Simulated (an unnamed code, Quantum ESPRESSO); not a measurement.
# Work function of Ca(111), 5 layers, one monolayer of Zn on hcp sites, part 3 of 5

How much energy does it take to lift an electron out of Ca(111), 5 layers, one monolayer of Zn on hcp sites, and how far do the settings matter?

Quantum ESPRESSO 7.5; plane-wave DFT, PBE, GBRV ultrasoft pseudopotentials; geometry and cross-check by the unnamed code with PAW datasets.

So far. Step 4 (Electrostatic potential): The vacuum is flat to 1.8 meV/Å, so its level is well defined. Inside the slab the curve depends on the local part of the pseudopotentials; only the vacuum level has a meaning of its own. Step 5 (Macroscopic average): Where the running mean is not flat inside, average.x's window, rounded to the grid, doesn't match the spacings there.

## (6) Density by pp.x

plot_num = 0 writes the valence density.

The input, rho.in:

```
&inputpp
  prefix = 'scf'
  outdir = './out'
  filplot = 'rho.dat'
  plot_num = 0
/
```

Command:

```console
$ OMP_NUM_THREADS=1 mpirun -n 4 pp.x -in rho.in > rho.out
```

The log of the run:

```text
[banner, memory and clock lines left out]
Program POST-PROC v.7.5 starts

          URL

     ./out/scf.save/

     IMPORTANT: XC functional enforced from input :
     Exchange-correlation= PBE
                           (   1   4   3   4   0   0   0)
     Any further DFT definition will be discarded
     Please, verify this is what you really want

     negative rho (up, down):  3.076E-04 0.000E+00

     Adding external electric field

     Computed dipole along edir(3) :
        Dipole               -0.0823 Ry au,         -0.2091 Debye
        Dipole field         -0.0004 Ry au,

        Potential amp.        0.0412 Ry
        Total length         57.8464 bohr

     Calling punch_plot, plot_num =   0
     Writing data to file  rho.dat
     Message from routine chdens:
     namelist plot not found or invalid, exiting
```

This step gave:

```
electrons by integration : 70.00 e
```

The valence density, planar mean oscillates, so the rows of the table below give means over windows of 3.21 Å about each position, cut where the curve ends. Its maxima inside the range that stand out by 2 % of the span (Å: e/Å³): 8.3: 0.584, 11.5: 0.580, 14.7: 0.579, 17.9: 0.580, 21.1: 0.582, 23.3: 2.22. Its minima: 10.0: 0.0504, 13.1: 0.0508, 16.3: 0.0521, 19.5: 0.0515, 22.1: 0.106.

Mean over planes. Valence density, planar mean against z; means over each step:

| z (Å) | valence density, planar mean (e/Å³) |
| --- | --- |
| 1.60 | 6.4e-6 |
| 4.81 | 0.00263 |
| 8.02 | 0.224 |
| 11.23 | 0.231 |
| 14.44 | 0.231 |
| 17.65 | 0.232 |
| 20.86 | 0.243 |
| 24.07 | 0.454 |
| 27.28 | 2.1e-4 |

Valence density in the ca plane at fractional y = 0.667, with atoms of Ca and Zn within 0.2 Å of it. It is the smooth field of the valence electrons, not physical close to the nuclei.

Values in e/Å³, 6 rows by 16 columns, each cell a mean:
```
 0  0  0  1  0  0  0  0  0  1  0  0  0  0  0  0
 0  0  0  3  2  0  0  0  5 25  0  0  0  0  0  0
 0  0  0  2  2  0  0  0  3 11  0  0  0  0  0  0
 0  0  0  0  0  0  0  0  0  0  0  0  0  0  0  0
 0  0  0  0  0  0  0  0  0  0  0  0  0  0  0  0
 0  0  0  0  0  0  0  0  0  0  0  0  0  0  0  0
```
Columns run along c (16.0 Å, from fractional 0.44 to 0.95 of the cell), rows up along a (3.9 Å). Atoms in or near the plane, at fractional coordinates: Ca at (0.56, 0.67), Zn at (0.73, 0.67).

The density integrates to 70.000 electrons, as the 70 of the input ask.

## (7) Projected density of states

Projections on atomic orbitals tell which layers and orbitals hold the states near the zero of energy.

The input, pdos.in:

```
&projwfc
  prefix = 'scf'
  outdir = './out'
  filpdos = 'pdos'
  Emin = -6.532
  Emax = 5.468
  DeltaE = 0.1
  ngauss = 0
  degauss = 0.01
/
```

Command:

```console
$ OMP_NUM_THREADS=1 mpirun -n 4 projwfc.x -in pdos.in > pdos.out
```

The log of the run:

```text
[banner, memory and clock lines left out]
Program PROJWFC v.7.5 starts

          URL

     ./out/scf.save/

     IMPORTANT: XC functional enforced from input :
     Exchange-correlation= PBE
                           (   1   4   3   4   0   0   0)
     Any further DFT definition will be discarded
     Please, verify this is what you really want

     negative rho (up, down):  3.076E-04 0.000E+00

     Adding external electric field

     Computed dipole along edir(3) :
        Dipole               -0.0823 Ry au,         -0.2091 Debye
        Dipole field         -0.0004 Ry au,

        Potential amp.        0.0412 Ry
        Total length         57.8464 bohr

     Gaussian broadening (read from input): ngauss,degauss=   0    0.010000

     Calling projwave ....
     one sub-group per band group will be used

     linear algebra parallelized on   4 procs

  Problem Sizes
  natomwfc =           63
  nx       =           32
  nbnd     =           42
  nkstot   =           20
  npwx     =         3300
  nkb      =          108

     Atomic states used for projection
     (read from pseudopotential files):

     state #   1: atom   1 (Ca ), wfc  1 (l=0 m= 1)
     state #   2: atom   1 (Ca ), wfc  2 (l=1 m= 1)
     state #   3: atom   1 (Ca ), wfc  2 (l=1 m= 2)
     state #   4: atom   1 (Ca ), wfc  2 (l=1 m= 3)
     state #   5: atom   1 (Ca ), wfc  3 (l=0 m= 1)
     state #   6: atom   1 (Ca ), wfc  4 (l=2 m= 1)
     state #   7: atom   1 (Ca ), wfc  4 (l=2 m= 2)
     state #   8: atom   1 (Ca ), wfc  4 (l=2 m= 3)
     state #   9: atom   1 (Ca ), wfc  4 (l=2 m= 4)
     state #  10: atom   1 (Ca ), wfc  4 (l=2 m= 5)
     state #  11: atom   2 (Ca ), wfc  1 (l=0 m= 1)
     state #  12: atom   2 (Ca ), wfc  2 (l=1 m= 1)
     state #  13: atom   2 (Ca ), wfc  2 (l=1 m= 2)
     state #  14: atom   2 (Ca ), wfc  2 (l=1 m= 3)
     state #  15: atom   2 (Ca ), wfc  3 (l=0 m= 1)
     state #  16: atom   2 (Ca ), wfc  4 (l=2 m= 1)
     state #  17: atom   2 (Ca ), wfc  4 (l=2 m= 2)
     state #  18: atom   2 (Ca ), wfc  4 (l=2 m= 3)
     state #  19: atom   2 (Ca ), wfc  4 (l=2 m= 4)
     state #  20: atom   2 (Ca ), wfc  4 (l=2 m= 5)
     state #  21: atom   3 (Ca ), wfc  1 (l=0 m= 1)
     state #  22: atom   3 (Ca ), wfc  2 (l=1 m= 1)
     state #  23: atom   3 (Ca ), wfc  2 (l=1 m= 2)
     state #  24: atom   3 (Ca ), wfc  2 (l=1 m= 3)
     state #  25: atom   3 (Ca ), wfc  3 (l=0 m= 1)
     state #  26: atom   3 (Ca ), wfc  4 (l=2 m= 1)
     state #  27: atom   3 (Ca ), wfc  4 (l=2 m= 2)
     state #  28: atom   3 (Ca ), wfc  4 (l=2 m= 3)
     state #  29: atom   3 (Ca ), wfc  4 (l=2 m= 4)
     state #  30: atom   3 (Ca ), wfc  4 (l=2 m= 5)
     state #  31: atom   4 (Ca ), wfc  1 (l=0 m= 1)
     state #  32: atom   4 (Ca ), wfc  2 (l=1 m= 1)
     state #  33: atom   4 (Ca ), wfc  2 (l=1 m= 2)
     state #  34: atom   4 (Ca ), wfc  2 (l=1 m= 3)
     state #  35: atom   4 (Ca ), wfc  3 (l=0 m= 1)
     state #  36: atom   4 (Ca ), wfc  4 (l=2 m= 1)
     state #  37: atom   4 (Ca ), wfc  4 (l=2 m= 2)
     state #  38: atom   4 (Ca ), wfc  4 (l=2 m= 3)
     state #  39: atom   4 (Ca ), wfc  4 (l=2 m= 4)
     state #  40: atom   4 (Ca ), wfc  4 (l=2 m= 5)
     state #  41: atom   5 (Ca ), wfc  1 (l=0 m= 1)
     state #  42: atom   5 (Ca ), wfc  2 (l=1 m= 1)
     state #  43: atom   5 (Ca ), wfc  2 (l=1 m= 2)
     state #  44: atom   5 (Ca ), wfc  2 (l=1 m= 3)
     state #  45: atom   5 (Ca ), wfc  3 (l=0 m= 1)
     state #  46: atom   5 (Ca ), wfc  4 (l=2 m= 1)
     state #  47: atom   5 (Ca ), wfc  4 (l=2 m= 2)
     state #  48: atom   5 (Ca ), wfc  4 (l=2 m= 3)
     state #  49: atom   5 (Ca ), wfc  4 (l=2 m= 4)
     state #  50: atom   5 (Ca ), wfc  4 (l=2 m= 5)
     state #  51: atom   6 (Zn ), wfc  1 (l=0 m= 1)
     state #  52: atom   6 (Zn ), wfc  2 (l=1 m= 1)
     state #  53: atom   6 (Zn ), wfc  2 (l=1 m= 2)
     state #  54: atom   6 (Zn ), wfc  2 (l=1 m= 3)
     state #  55: atom   6 (Zn ), wfc  3 (l=2 m= 1)
     state #  56: atom   6 (Zn ), wfc  3 (l=2 m= 2)
     state #  57: atom   6 (Zn ), wfc  3 (l=2 m= 3)
     state #  58: atom   6 (Zn ), wfc  3 (l=2 m= 4)
     state #  59: atom   6 (Zn ), wfc  3 (l=2 m= 5)
     state #  60: atom   6 (Zn ), wfc  4 (l=0 m= 1)
     state #  61: atom   6 (Zn ), wfc  5 (l=1 m= 1)
     state #  62: atom   6 (Zn ), wfc  5 (l=1 m= 2)
     state #  63: atom   6 (Zn ), wfc  5 (l=1 m= 3)

[... projections of each state ...]
Lowdin Charges:

     Atom #   1: total charge =   9.8006, s =  3.1696,
     Atom #   1: total charge =   9.8006, p =  5.9914, pz=  1.9974, px=  1.9970, py=  1.9970,
     Atom #   1: total charge =   9.8006, d =  0.6396, dz2=  0.0870, dxz=  0.1049, dyz=  0.1049, dx2-y2=  0.1714, dxy=  0.1714,
     Atom #   2: total charge =   9.8609, s =  3.0742,
     Atom #   2: total charge =   9.8609, p =  5.9897, pz=  1.9966, px=  1.9966, py=  1.9966,
     Atom #   2: total charge =   9.8609, d =  0.7970, dz2=  0.1392, dxz=  0.1756, dyz=  0.1756, dx2-y2=  0.1532, dxy=  0.1532,
     Atom #   3: total charge =   9.8433, s =  3.0602,
     Atom #   3: total charge =   9.8433, p =  5.9895, pz=  1.9964, px=  1.9965, py=  1.9965,
     Atom #   3: total charge =   9.8433, d =  0.7937, dz2=  0.1348, dxz=  0.1776, dyz=  0.1776, dx2-y2=  0.1518, dxy=  0.1518,
     Atom #   4: total charge =   9.8107, s =  3.0352,
     Atom #   4: total charge =   9.8107, p =  5.9890, pz=  1.9962, px=  1.9964, py=  1.9964,
     Atom #   4: total charge =   9.8107, d =  0.7866, dz2=  0.1402, dxz=  0.1707, dyz=  0.1707, dx2-y2=  0.1524, dxy=  0.1524,
     Atom #   5: total charge =   9.5798, s =  2.7070,
     Atom #   5: total charge =   9.5798, p =  5.9805, pz=  1.9925, px=  1.9940, py=  1.9940,
     Atom #   5: total charge =   9.5798, d =  0.8924, dz2=  0.1474, dxz=  0.1948, dyz=  0.1948, dx2-y2=  0.1777, dxy=  0.1777,
     Atom #   6: total charge =  20.4013, s =  3.3900,
     Atom #   6: total charge =  20.4013, p =  7.0271, pz=  2.2815, px=  2.3728, py=  2.3728,
     Atom #   6: total charge =  20.4013, d =  9.9842, dz2=  1.9970, dxz=  1.9965, dyz=  1.9965, dx2-y2=  1.9971, dxy=  1.9971,
     Spilling Parameter:   0.0100
```

This step gave:

```
spilling of the projection : 0.01
```

Projected DOS an atom over height of the atomic layer and energy from the Fermi level. Columns are the atomic layers from the bottom up.

Values in states/eV, 22 rows by 6 columns, each cell a mean:
```
 2.4  2.1  1.9  1.8  1.2  0.9
 1.4  1.1  1.1  1.2  1.1  0.9
 0.7  0.8  0.8  0.8  0.8  0.8
 0.8  0.6  0.7  0.7  0.6  0.4
 0.6  0.8  0.5  0.8  0.6  0.4
 0.6  0.8  0.9  0.5  0.4  0.2
 0.4  0.3  0.2  0.3  0.2  0.1
 0.6  0.5  0.5  0.6  0.2  0.1
 0.2  0.3  0.4  0.2  0.1  0.3
 0.3  0.2  0.1  0.3  0.4  1.5
 0.1  0.3  0.3  0.2  0.0  0.2
 0.0  0.1  0.1  0.0  0.2  0.7
 0.0  0.0  0.0  0.0  0.2  0.6
 0.0  0.0  0.0  0.0  0.2  0.4
 0.0  0.0  0.0  0.0  0.1  0.3
 0.0  0.0  0.0  0.0  0.0  0.0
 0.0  0.0  0.0  0.0  0.0  0.0
 0.0  0.0  0.0  0.0  0.0  0.0
 0.0  0.0  0.0  0.0  0.0  0.0
 0.0  0.0  0.0  0.0  0.0 21.7
 0.0  0.0  0.0  0.0  0.0  3.2
 0.0  0.0  0.0  0.0  0.0  0.0
```
Columns: height of the atomic layer (Å) from 8.3 to 23.2 (not evenly spaced); rows upwards: energy from the Fermi level (eV) from -8.00 to 0.700.

The atomic orbitals miss 1.0 % of the occupied states; for empty states the projections can miss much more.

## (8) SCF with pw.x: open boundaries by the effective screening medium

The effective screening medium with bc1 puts vacuum on both sides and removes the images along the normal. The slab must sit about z = 0, symmetry is kept, and the .esm1 file holds the planar potential.

The input, esm.in:

```
&control
  prefix = 'esm'
  outdir = './out'
  pseudo_dir = './pseudo'
  calculation = 'scf'
  tprnfor = .true.
/
&system
  ibrav = 0
  nat = 6
  ntyp = 2
  ecutwfc = 40
  ecutrho = 200
  occupations = 'smearing'
  smearing = 'mv'
  degauss = 0.02
  assume_isolated = 'esm'
  esm_bc = 'bc1'
/
&electrons
  conv_thr = 1e-07
  mixing_beta = 0.4
  electron_maxstep = 120
  mixing_mode = 'local-TF'
/
ATOMIC_SPECIES
  Ca  40.0780  ca_pbe_v1.uspp.F.UPF
  Zn  65.3800  zn_pbe_v1.uspp.F.UPF
CELL_PARAMETERS angstrom
  3.94565583902055 0.00000000000000 0.00000000000000
  1.97282791951028 3.41703819118220 0.00000000000000
  0.00000000000000 0.00000000000000 31.88645800830000
ATOMIC_POSITIONS crystal
  Ca  0.666666666667 0.666666666667 -0.233787898200
  Ca  -0.000000000000 -0.000000000000 -0.132753957600
  Ca  0.333333333333 0.333333333333 -0.031720017100
  Ca  0.666666666667 0.666666666667 0.067817435210
  Ca  -0.000000000000 -0.000000000000 0.167219043425
  Zn  0.666666666667 0.666666666667 0.233787898200
K_POINTS automatic
  6 6 1 0 0 0
```

Command:

```console
$ OMP_NUM_THREADS=1 mpirun -n 4 pw.x -nk 2 -in esm.in > esm.out
```

The log of the run:

```text
[banner, memory and clock lines left out]
Program PWSCF v.7.5 starts
[citation notice left out]

[...]
Message from routine setup:
[...]
bravais-lattice index     =            0
     lattice parameter (alat)  =       7.4562  a.u.
     unit-cell volume          =    2901.1616 (a.u.)^3
     number of atoms/cell      =            6
     number of atomic types    =            2
     number of electrons       =        70.00
     number of Kohn-Sham states=           42
     kinetic-energy cutoff     =      40.0000  Ry
     charge density cutoff     =     200.0000  Ry
     scf convergence threshold =      1.0E-07
     mixing beta               =       0.4000
     number of iterations used =            8  local-TF  mixing
     Exchange-correlation= SLA  PW   PBE  PBE
                           (   1   4   3   4   0   0   0)

     Effective Screening Medium Method
     Boundary Conditions: Vacuum-Slab-Vacuum
     total charge in unit cell        =   0.0000
     grid points for fit at edges     =        4

[...]
PseudoPot. # 1 for Ca read from file:
     ./pseudo/ca_pbe_v1.uspp.F.UPF
     Pseudo is Ultrasoft + core correction, Zval = 10.0
     Generated by new atomic code, or converted to UPF format
     Using radial grid of  845 points,  6 beta functions with:
                l(1) =   0
                l(2) =   0
                l(3) =   1
                l(4) =   1
                l(5) =   2
                l(6) =   2
     Q(r) pseudized with  8 coefficients,  rinner =    1.500   1.500   1.500
                                                       1.500   1.500

     PseudoPot. # 2 for Zn read from file:
     ./pseudo/zn_pbe_v1.uspp.F.UPF
     Pseudo is Ultrasoft, Zval = 20.0
     Generated by new atomic code, or converted to UPF format
     Using radial grid of  943 points,  6 beta functions with:
                l(1) =   0
                l(2) =   0
                l(3) =   1
                l(4) =   1
                l(5) =   2
                l(6) =   2
     Q(r) pseudized with  8 coefficients,  rinner =    1.100   1.100   1.100
                                                       1.100   1.100

     atomic species   valence    mass     pseudopotential
     Ca               10.00    40.07800     Ca( 1.00)
     Zn               20.00    65.38000     Zn( 1.00)

      6 Sym. Ops. (no inversion) found

[...]
number of k points=     7  Marzari-Vanderbilt smearing, width (Ry)=  0.0200
[...]
Dense  grid:   138559 G-vectors     FFT dimensions: (  36,  36, 288)

     Smooth grid:    98673 G-vectors     FFT dimensions: (  30,  30, 243)

     Initial potential from superposition of free atoms

     starting charge      69.9726, renormalised to      70.0000

     negative rho (up, down):  4.451E-04 0.000E+00
     Starting wfcs are   63 randomized atomic wfcs

     Self-consistent Calculation

     iteration #  1     ecut=    40.00 Ry     beta= 0.40
     Davidson diagonalization with overlap
     ethr =  1.00E-02,  avg # of iterations =  1.0

     negative rho (up, down):  8.942E-06 0.000E+00

     total energy              =    -835.86881526 Ry
     estimated scf accuracy    <       1.06495782 Ry

     iteration #  2     ecut=    40.00 Ry     beta= 0.40
[...]
negative rho (up, down):  5.314E-08 0.000E+00

[...]
total energy              =    -835.99620861 Ry
     estimated scf accuracy    <       0.67819614 Ry

     iteration #  3     ecut=    40.00 Ry     beta= 0.40
[...]
negative rho (up, down):  1.787E-08 0.000E+00

[...]
total energy              =    -835.99894733 Ry
     estimated scf accuracy    <       0.30776853 Ry

     iteration #  4     ecut=    40.00 Ry     beta= 0.40
[...]
c_bands:  1 eigenvalues not converged
[...]
total energy              =    -836.07113110 Ry
     estimated scf accuracy    <       0.04766933 Ry

     iteration #  5     ecut=    40.00 Ry     beta= 0.40
[...]
c_bands:  1 eigenvalues not converged
     c_bands:  4 eigenvalues not converged
     c_bands:  4 eigenvalues not converged
     c_bands:  3 eigenvalues not converged
[...]
total energy              =    -836.09708643 Ry
     estimated scf accuracy    <       0.02052659 Ry

     iteration #  6     ecut=    40.00 Ry     beta= 0.40
[...]
c_bands:  1 eigenvalues not converged
     c_bands:  1 eigenvalues not converged
[...]
total energy              =    -836.10378147 Ry
     estimated scf accuracy    <       0.02321150 Ry

[...]
iteration # 34     ecut=    40.00 Ry     beta= 0.40
[...]
negative rho (up, down):  3.230E-04 0.000E+00

[...]
total energy              =    -836.10015068 Ry
     estimated scf accuracy    <       0.00000064 Ry

     iteration # 35     ecut=    40.00 Ry     beta= 0.40
[...]
negative rho (up, down):  3.270E-04 0.000E+00

[...]
total energy              =    -836.10014850 Ry
     estimated scf accuracy    <       0.00000016 Ry

     iteration # 36     ecut=    40.00 Ry     beta= 0.40
[...]
negative rho (up, down):  3.313E-04 0.000E+00

[...]
total energy              =    -836.10014812 Ry
     estimated scf accuracy    <       0.00000023 Ry

     iteration # 37     ecut=    40.00 Ry     beta= 0.40
[...]
negative rho (up, down):  3.100E-04 0.000E+00

[...]
End of self-consistent calculation

          k = 0.0000 0.0000 0.0000 ( 12415 PWs)   bands (ev):

  -129.5021 -83.6838 -83.6498 -83.6498 -45.7790 -45.3855 -45.3638 -45.3569
   -45.1263 -26.8089 -26.6776 -26.6776 -26.4022 -26.3624 -26.3172 -26.3172
   -26.3090 -26.2983 -26.2983 -26.2885 -26.2885 -26.1404 -26.0659 -26.0659
   -10.4520 -10.3992 -10.3992 -10.3781 -10.3781  -8.4019  -7.1254  -6.6906
    -5.9946  -5.1906  -4.4431  -3.2638  -2.7274  -2.2407  -1.7214  -1.2687
    -1.1567  -1.1554

          k = 0.0000 0.1925 0.0000 ( 12467 PWs)   bands (ev):

  -129.5021 -83.6838 -83.6498 -83.6498 -45.7770 -45.3835 -45.3616 -45.3553
   -45.1242 -26.8056 -26.7010 -26.6833 -26.3948 -26.3624 -26.3408 -26.3249
   -26.3232 -26.3112 -26.3047 -26.3045 -26.2932 -26.1377 -26.0904 -26.0718
   -10.4408 -10.4087 -10.3987 -10.3842 -10.3631  -8.0631  -6.7253  -6.3056
    -5.6286  -4.8395  -4.0805  -3.1566  -2.6236  -2.1978  -1.8001  -1.6364
    -1.5794  -1.4195

[...]
the Fermi energy is    -3.2557 ev

!    total energy              =    -836.10015718 Ry
     estimated scf accuracy    <       0.00000004 Ry
     smearing contrib. (-TS)   =      -0.00612087 Ry
     internal energy E=F+TS    =    -836.09403632 Ry

     The total energy is F=E-TS. E is the sum of the following terms:
     one-electron contribution =   14279.11248848 Ry
     hartree contribution      =   -7158.01858383 Ry
     xc contribution           =    -100.90422304 Ry
     ewald contribution        =   -7856.28371793 Ry

     convergence has been achieved in  37 iterations

     negative rho (up, down):  3.100E-04 0.000E+00

     Forces acting on atoms (cartesian axes, Ry/au):

     atom    1 type  1   force =     0.00000000    0.00000000    0.00321767
     atom    2 type  1   force =     0.00000000    0.00000000   -0.00127770
     atom    3 type  1   force =     0.00000000    0.00000000   -0.00193081
     atom    4 type  1   force =     0.00000000    0.00000000    0.00001074
     atom    5 type  1   force =     0.00000000    0.00000000    0.00057384
     atom    6 type  2   force =     0.00000000    0.00000000    0.00014723

     Total force =     0.004008     Total SCF correction =     0.001424
     SCF correction compared to forces is large: reduce conv_thr to get better values

[...]
```

Numbers from this step:

| Quantity | Value |
| --- | --- |
| free energy | -11375.7222 eV |
| Fermi energy | -3.256 eV |
| vacuum line at the lower end of the cell, over the Fermi level | 2.962 eV |
| vacuum line at the upper end of the cell, over the Fermi level | 3.550 eV |

The potential energy, planar mean oscillates, so the rows of the table below give means over windows of 3.21 Å about each position, cut where the curve ends. Its maxima inside the range that stand out by 2 % of the span (Å: eV): -5.9: 1.63, -2.7: 1.68, 0.6: 1.57, 3.8: 1.56, 6.5: -0.323. Its minima: -7.4: -11.5, -4.2: -11.4, -1.0: -11.4, 2.2: -11.4, 5.3: -11.2, 7.4: -5.23.

Electrostatic potential energy of an electron; zero at the Fermi level. Table of potential energy, planar mean by z; means over each step:

| z (Å) | potential energy, planar mean (eV) |
| --- | --- |
| -14.33 | 2.96 |
| -11.12 | 2.86 |
| -7.92 | -3.43 |
| -4.71 | -3.30 |
| -1.50 | -3.28 |
| 1.71 | -3.33 |
| 4.92 | -3.32 |
| 8.13 | -0.231 |
| 11.34 | 3.54 |
| 14.55 | 3.55 |

The vacuum levels are read from the outermost 0.7 Å of the cell on either side.

The run needed 37 iterations to bring the estimated error under 1e-07 Ry; the largest force on any atom, held or free, is 0.08 eV/Å.

The upper level is 3.550 eV against 3.550 eV from the periodic run.

(Part 3 of 5 ends here.)

[Logs are printed without paths, hosts, clocks, repeated set-up lines and the standing remarks that a program may print on its own settings, such as how far it seeks lower states.]

[Hosts, paths, dates, database ids (printed as entryN), source tags and the programs' standing remarks are cut or masked in the printed files.]

[Maps of the electrostatic potential energy from the unnamed code leave out the sawtooth potential of an applied field or a dipole correction, so their vacuum need not be flat; planar profiles and work functions include it.]
